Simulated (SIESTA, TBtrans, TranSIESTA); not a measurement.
# 2 layers of 1T-SnSe2 between Ca(111) leads, the lead typed as fcc: electron transport, part 2 of 5

Aim: how much does the transmission of 2 layers of 1T-SnSe2 between Ca(111) leads, the lead typed as fcc hang on the level of theory, and what does each level cost? The current runs along the third cell vector; the first and last atoms are layers of the leads.

SIESTA 5.4.2, TranSIESTA 5.4.2 and TBtrans 5.4.2; PBE, numerical atomic orbitals (DZP), PseudoDojo norm-conserving files converted to PSML; other levels are named step by step (the session's first sound run).

So far. Step 2 (Bulk run of the lead): SIESTA lists orbital radii in bohr. The longest on the lead's atoms, 8.41 bohr, is 4.45 Å, so two such orbitals overlap up to 8.90 Å; the nearest atoms of layers two apart are 12.95 Å apart. The projectors of the pseudopotentials let the Hamiltonian reach a little farther than the overlap.

**3. The junction at zero bias, case PBE, DZP**

This step: PBE, numerical atomic orbitals (DZP), PseudoDojo norm-conserving files converted to PSML; open system by non-equilibrium Green functions (TranSIESTA 5.4.2).

Now the junction itself. A periodic cycle gives a start, then the density is found from Green functions with open boundaries, summed on a complex contour that starts below the deepest valence shell.

File DEV.fdf:

```
SystemLabel DEV
NumberOfAtoms 18
NumberOfSpecies 3
%block ChemicalSpeciesLabel
  1 20 Ca
  2 34 Se
  3 50 Sn
%endblock ChemicalSpeciesLabel
LatticeConstant 1.0 Ang
%block LatticeVectors
  3.903229 0.000000 0.000000
  1.951615 3.380296 0.000000
  0.000000 0.000000 49.006708
%endblock LatticeVectors
AtomicCoordinatesFormat Ang
%block AtomicCoordinatesAndAtomicSpecies
  0.000000 0.000000 1.593487 1
  1.951615 1.126765 4.780460 1
  3.903229 2.253531 7.967434 1
  0.000000 0.000000 11.154407 1
  1.951615 1.126765 14.341381 1
  3.903229 2.253531 17.528354 1
  0.000000 0.000000 19.828354 2
  1.951615 1.126765 21.428354 3
  3.903229 2.253531 23.028354 2
  0.000000 0.000000 25.978354 2
  1.951615 1.126765 27.578354 3
  3.903229 2.253531 29.178354 2
  0.000000 0.000000 31.478354 1
  1.951615 1.126765 34.665328 1
  3.903229 2.253531 37.852301 1
  0.000000 0.000000 41.039275 1
  1.951615 1.126765 44.226248 1
  3.903229 2.253531 47.413222 1
%endblock AtomicCoordinatesAndAtomicSpecies
XC.Functional GGA
XC.Authors PBE
PAO.BasisSize DZP
PAO.EnergyShift 0.01 Ry
PAO.SplitNorm 0.15
Mesh.Cutoff 300 Ry
ElectronicTemperature 300 K
Spin non-polarized
MaxSCFIterations 200
SCF.MustConverge true
SCF.DM.Tolerance 0.002
SCF.H.Tolerance 0.03 eV
TS.SCF.DM.Tolerance 0.0001
TS.SCF.H.Tolerance 2.205e-04 Ry
SCF.Mixer.Method Pulay
SCF.Mixer.Weight 0.05
SCF.Mixer.History 10
WriteMullikenPop 1
%block kgrid.MonkhorstPack
  8 0 0 0.0
  0 8 0 0.0
  0 0 2 0.0
%endblock kgrid.MonkhorstPack
%block TS.Elecs
  Left
  Right
%endblock TS.Elecs
%block TS.Elec.Left
  HS ELEC.TSHS
  DM-init bulk
  chemical-potential Left
  semi-inf-direction -A3
  electrode-position 1
  bulk true
  Eta 0.0001 eV
  Out-of-core true
  tbt.Out-of-core false
%endblock TS.Elec.Left
%block TS.Elec.Right
  HS ELEC.TSHS
  DM-init bulk
  chemical-potential Right
  semi-inf-direction +A3
  electrode-position end -1
  bulk true
  Eta 0.0001 eV
  Out-of-core true
  tbt.Out-of-core false
%endblock TS.Elec.Right
%block TS.ChemPots
  Left
  Right
%endblock TS.ChemPots
%block TS.ChemPot.Left
  mu V/2
  contour.eq
    begin
      C-Left
      T-Left
    end
%endblock TS.ChemPot.Left
%block TS.Contour.C-Left
  part circle
  from -70.0 eV + V/2 to -10 kT + V/2
  points 40
  method g-legendre
%endblock TS.Contour.C-Left
%block TS.Contour.T-Left
  part tail
  from prev to inf
  points 10
  method g-fermi
%endblock TS.Contour.T-Left
%block TS.ChemPot.Right
  mu -V/2
  contour.eq
    begin
      C-Right
      T-Right
    end
%endblock TS.ChemPot.Right
%block TS.Contour.C-Right
  part circle
  from -70.0 eV - V/2 to -10 kT - V/2
  points 40
  method g-legendre
%endblock TS.Contour.C-Right
%block TS.Contour.T-Right
  part tail
  from prev to inf
  points 10
  method g-fermi
%endblock TS.Contour.T-Right
TS.Elecs.Neglect.Principal true
TS.Contours.Eq.Pole 2.5 eV
%block TS.Contours.nEq
  neq
%endblock TS.Contours.nEq
%block TS.Contour.nEq.neq
  part line
  from -|V|/2 - 5 kT to |V|/2 + 5 kT
  delta 0.02 eV
  method mid-rule
%endblock TS.Contour.nEq.neq
Diag.ParallelOverK true
SaveElectrostaticPotential true
DM.UseSaveDM true
SolutionMethod transiesta
TS.Voltage 0 eV
TS.SCF.dQ.Converge false
TS.Contours.nEq.Eta 0.005 eV
```

The run is started by

```
$ OMP_NUM_THREADS=1 mpirun -n 4 siesta DEV.fdf > dzp.scf0.out
```

The program printed:

```text
[set-up: chosen lines alone; mixer, timer, moment and ruler lines and repeats of a warning are left out throughout]
                           *  WELCOME TO SIESTA  *
reinit: Reading from file DEV.fdf
reinit: System Label: DEV
Semicore shell(s) with  8 electrons included in the valence for Ca
Semicore shell(s) with 10 electrons included in the valence for Se
Semicore shell(s) with 10 electrons included in the valence for Sn
# WARNING: This information might be incomplete!
siesta: System type = bulk
initatomlists: Number of atoms, orbitals, and projectors:     18   216   324
redata: Spin configuration                          = none
redata: Mesh Cutoff                                 =   300.0000 Ry
redata: Max. number of SCF Iter                     =      200
Total number of electrons:   212.000000
siesta: k-grid: Number of k-points = 77
Electrode: Left has very few k-points in the semi-infinite direction, at least 20 is recommended.
ts: Voltage                                         =    0.0000 Volts
ts: Electronic temperature                          =  300.000000 K
ts: Solution method                                 =    BTD
ts:           >> Electrodes <<
ts: >> Left
ts:   Semi-infinite direction for electrode         = negative wrt. E3
ts:   Chemical shift                                =    0.000000 eV
ts:   Electronic temperature                        =  300.000000 K
ts:   Bulk H, S in electrode region                 =    T
ts: >> Right
ts:   Semi-infinite direction for electrode         = positive wrt. E3
ts:   Chemical shift                                =    0.000000 eV
ts:   Electronic temperature                        =  300.000000 K
ts:   Bulk H, S in electrode region                 =    T
ts:            >> Residual contour <<
ts:    Number of poles                              =   16
ts:          >> Equilibrium contour <<
 Left principal cell is perfect!
 Right principal cell is perfect!
Attempting to read DM, EDM from TSDE file... Failed...
Attempting to read DM from file... Failed...
transiesta: Initialization run using siesta
InitMesh: MESH = 36 x 36 x 512 = 663552
InitMesh: Mesh cutoff (required, used) =   300.000   301.669 Ry
[...]
iscf     Eharris(eV)        E_KS(eV)     FreeEng(eV)     dDmax    Ef(eV) dHmax(eV)
   scf:    1   -30056.664039   -30096.608316   -30096.635568  0.842701 -3.088385 40.269838
   scf:    2   -29510.028599   -29924.473874   -29924.487273  0.710513 -2.462998218.463003
   scf:    3   -30136.919413   -30100.418465   -30100.437426  0.735663 -3.099861 28.765522
   scf:    4   -30104.966956   -30104.554931   -30104.574086  0.130490 -3.060259  6.509736
   scf:    5   -30105.071655   -30104.895941   -30104.915093  0.067161 -3.083332  9.884360
   scf:    6   -30105.643644   -30105.492846   -30105.512787  0.083720 -3.193247  2.881015
   scf:    7   -30105.039527   -30105.523092   -30105.542332  0.029840 -3.244429  9.311628
   scf:    8   -30102.075770   -30104.928460   -30104.951148  0.152813 -3.394519 15.199426
   scf:    9   -30100.101419   -30104.729650   -30104.749007  0.101093 -3.450342 17.696315
   scf:   10   -30099.426241   -30102.396636   -30102.416152  0.034394 -3.483710 29.402835
   scf:   11   -30105.524017   -30105.914657   -30105.934406  0.097930 -3.486264  1.216372
   scf:   12   -30103.843612   -30105.234415   -30105.256111  0.057469 -3.490671 13.391064
   scf:   13   -30104.528789   -30105.774052   -30105.793515  0.076893 -3.486771  7.578912
   scf:   14   -30106.041102   -30105.992253   -30106.012016  0.023541 -3.495388  1.020598
   scf:   15   -30105.975873   -30105.991906   -30106.011935  0.007470 -3.502445  0.976682
   scf:   16   -30105.995601   -30105.993973   -30106.014044  0.002663 -3.509361  0.771415
   scf:   17   -30105.993484   -30105.996114   -30106.016064  0.003992 -3.509177  0.323873
   scf:   18   -30105.995065   -30105.995659   -30106.015582  0.001180 -3.509730  0.502203
   scf:   19   -30105.996475   -30105.996560   -30106.016537  0.001683 -3.511235  0.012482
SCF Convergence by DM+H criterion
max |DM_out - DM_in|         :     0.0016825383
max |H_out - H_in|      (eV) :     0.0124824954
SCF cycle converged after 19 iterations
[...]
*  WELCOME TO TRANSIESTA  *
[...]
transiesta: Initializing bulk DM in electrodes.
[...]
transiesta: Charge distribution, target =    212.00000
Total charge                  [Q]  :    211.99892
Device                        [D]  :    151.81424
Left                          [E1] :    29.77699
Left                 / device [C1] :     0.20385
Right                         [E2] :    29.77699
Right                / device [C2] :     0.20385
Other                         [O]  :      0.22301
Excess charge                [dQ]  : -1.08222E-03
ts-q:         D        E1        C1        E2        C2         dQ
ts-q:   151.728    29.777     0.217    29.777     0.219 -0.593E-01
[...]
iscf     Eharris(eV)        E_KS(eV)     FreeEng(eV)     dDmax    Ef(eV) dHmax(eV)
ts-scf:    1   -32764.848139   -32765.047845   -32765.047845  0.031766 -3.511235  2.847272
ts-q:   152.592    29.777     0.249    29.777     0.239  0.857E+00
ts-scf:    2   -32740.510998   -32763.407195   -32763.407195  0.195592 -3.511235 36.838521
ts-q:   151.785    29.777     0.214    29.777     0.209 -0.147E-01
ts-scf:    3   -32761.456972   -32765.169117   -32765.169117  0.187322 -3.511235  0.526344
ts-q:   151.785    29.777     0.210    29.777     0.213 -0.147E-01
ts-scf:    4   -32765.166773   -32765.169696   -32765.169696  0.003207 -3.511235  0.453885
ts-q:   151.786    29.777     0.211    29.777     0.212 -0.142E-01
ts-scf:    5   -32765.175125   -32765.172641   -32765.172641  0.002376 -3.511235  0.273011
ts-q:   151.788    29.777     0.213    29.777     0.213 -0.927E-02
ts-scf:    6   -32765.227497   -32765.199048   -32765.199048  0.000865 -3.511235  0.247344
ts-q:   151.793    29.777     0.212    29.777     0.212 -0.597E-02
ts-scf:    7   -32765.212104   -32765.205197   -32765.205197  0.001262 -3.511235  0.019796
ts-q:   151.794    29.777     0.212    29.777     0.212 -0.536E-02
ts-scf:    8   -32765.206941   -32765.205982   -32765.205982  0.000234 -3.511235  0.058895
ts-q:   151.791    29.777     0.212    29.777     0.212 -0.864E-02
ts-scf:    9   -32765.174572   -32765.191027   -32765.191027  0.001032 -3.511235  0.174681
ts-q:   151.797    29.777     0.212    29.777     0.212 -0.267E-02
ts-scf:   10   -32765.229066   -32765.209650   -32765.209650  0.001852 -3.511235  0.211525
ts-q:   151.794    29.777     0.212    29.777     0.212 -0.414E-02
ts-scf:   11   -32765.204721   -32765.207424   -32765.207424  0.000628 -3.511235  0.089837
ts-q:   151.793    29.777     0.212    29.777     0.212 -0.548E-02
ts-scf:   12   -32765.198005   -32765.202940   -32765.202940  0.000412 -3.511235  0.005082
ts-q:   151.793    29.777     0.212    29.777     0.212 -0.556E-02
ts-scf:   13   -32765.201965   -32765.202466   -32765.202466  0.000026 -3.511235  0.003146
ts-q:   151.793    29.777     0.212    29.777     0.212 -0.554E-02
ts-scf:   14   -32765.202370   -32765.202415   -32765.202415  0.000019 -3.511235  0.001477
SCF Convergence by DM+H criterion
max |DM_out - DM_in|         :     0.0000189799
max |H_out - H_in|      (eV) :     0.0014766664
     Q(TS) - Q(dev)          :    -0.0055437744
SCF cycle converged after 14 iterations
[...]
siesta: E_KS(eV) =           -30105.9708
[...]
Max    2.237952    constrained
[...]
Max    2.237952    constrained
[...]
transiesta: Charge distribution, target =    212.00000
Total charge                  [Q]  :    211.99446
Device                        [D]  :    151.79303
Left                          [E1] :    29.77699
Left                 / device [C1] :     0.21222
Right                         [E2] :    29.77699
Right                / device [C2] :     0.21222
Other                         [O]  :      0.22301
Excess charge                [dQ]  : -5.54377E-03
[...]
siesta: Final energy (eV):
siesta:  Band Struct. =   -6147.890252
siesta:       Kinetic =   15356.748959
siesta:       Hartree =   61086.789946
siesta:         Edftu =       0.000000
siesta:       Eso     =       0.000000
siesta:    Ext. field =       0.000000
siesta:         Exch. =   -5840.412646
siesta:         Corr. =    -365.154253
siesta:     Bulk bias =       0.000000
siesta:   Exch.-corr. =   -6205.566899
siesta:  Ion-electron = -138909.511409
siesta:       Ion-ion =   38565.568600
siesta:       Ekinion =       0.000000
siesta: D3 dispersion =       0.000000
siesta:         Total =  -30105.970803
ts:         E-dN  =       0.000000
ts:     Band Stru =   -4508.818620
ts:       Kinetic =   13241.111719
ts:      Ion-elec = -139453.105780
ts:         Total =  -32765.202415
siesta:         Fermi =      -3.511235
siesta: Atomic forces (eV/Ang):
siesta:      1   -0.000000   -0.000000    0.000228
siesta:      2   -0.000000    0.000000    0.023447
siesta:      3    0.000003    0.000001    0.027051
siesta:      4    0.000000   -0.000000   -0.004603
siesta:      5    0.000002    0.000002    0.033046
siesta:      6    0.000047    0.000027    0.694836
siesta:      7   -0.000159   -0.000094   -2.237767
siesta:      8    0.000027    0.000021    1.575571
siesta:      9    0.000061    0.000032    0.247179
siesta:     10   -0.000058   -0.000036   -0.247331
siesta:     11   -0.000033   -0.000014   -1.575632
siesta:     12    0.000160    0.000093    2.237952
siesta:     13   -0.000047   -0.000027   -0.694784
siesta:     14   -0.000003   -0.000001   -0.033058
siesta:     15    0.000000   -0.000000    0.004623
siesta:     16   -0.000002   -0.000001   -0.027071
siesta:     17   -0.000000    0.000001   -0.023451
siesta:     18    0.000000   -0.000000   -0.000238
siesta: ----------------------------------------
siesta:    Tot   -0.000002    0.000002   -0.000001
[...]
WARNING: BASIS_ENTHALPY and BASIS_HARRIS_ENTHALPY files are deprecated. They will be removed in future releases.
[...]
Mulliken Atomic Populations:
Atom #   charge [q] valence [e]  Species
     1     0.000008    9.999992  Ca
     2    -0.000175   10.000175  Ca
     3     0.005563    9.994437  Ca
     4     0.004322    9.995678  Ca
     5     0.013005    9.986995  Ca
     6     0.078900    9.921100  Ca
     7     0.083897   15.916103  Se
     8    -0.410197   14.410197  Sn
     9     0.227461   15.772539  Se
    10     0.227457   15.772543  Se
    11    -0.410205   14.410205  Sn
    12     0.083889   15.916111  Se
    13     0.078895    9.921105  Ca
    14     0.013009    9.986991  Ca
    15     0.004320    9.995680  Ca
    16     0.005562    9.994438  Ca
    17    -0.000175   10.000175  Ca
    18     0.000008    9.999992  Ca
--------------------
 Total     0.005544
[...]
Job completed
Job completed
```

It took 59 s on 4 MPI ranks of Intel Xeon Platinum 8488C (Sapphire Rapids), shared host; peak memory 1 GiB.

Numbers from this step:

- orbitals: 216
- excess charge of the open region: -0.00554 e

The open region is not held to a fixed charge; it ends 0.0055 electron under neutrality, which is small. The largest force on an atom between the electrode layers and over 3 Å from them is 2.2 eV/Å, so this geometry lies well off its minimum at this level.

(Continued in part 3 of 5.)

[Logs are printed without paths, hosts, clocks, repeated set-up lines and the standing remarks that a program may print on its own settings, such as how far it seeks lower states.]

[Hosts, paths, dates, database ids (printed as entryN), source tags and the programs' standing remarks are cut or masked in the printed files.]

[The hand estimate by Mott's formula is printed only where it lies within 25 % of the full integral.]
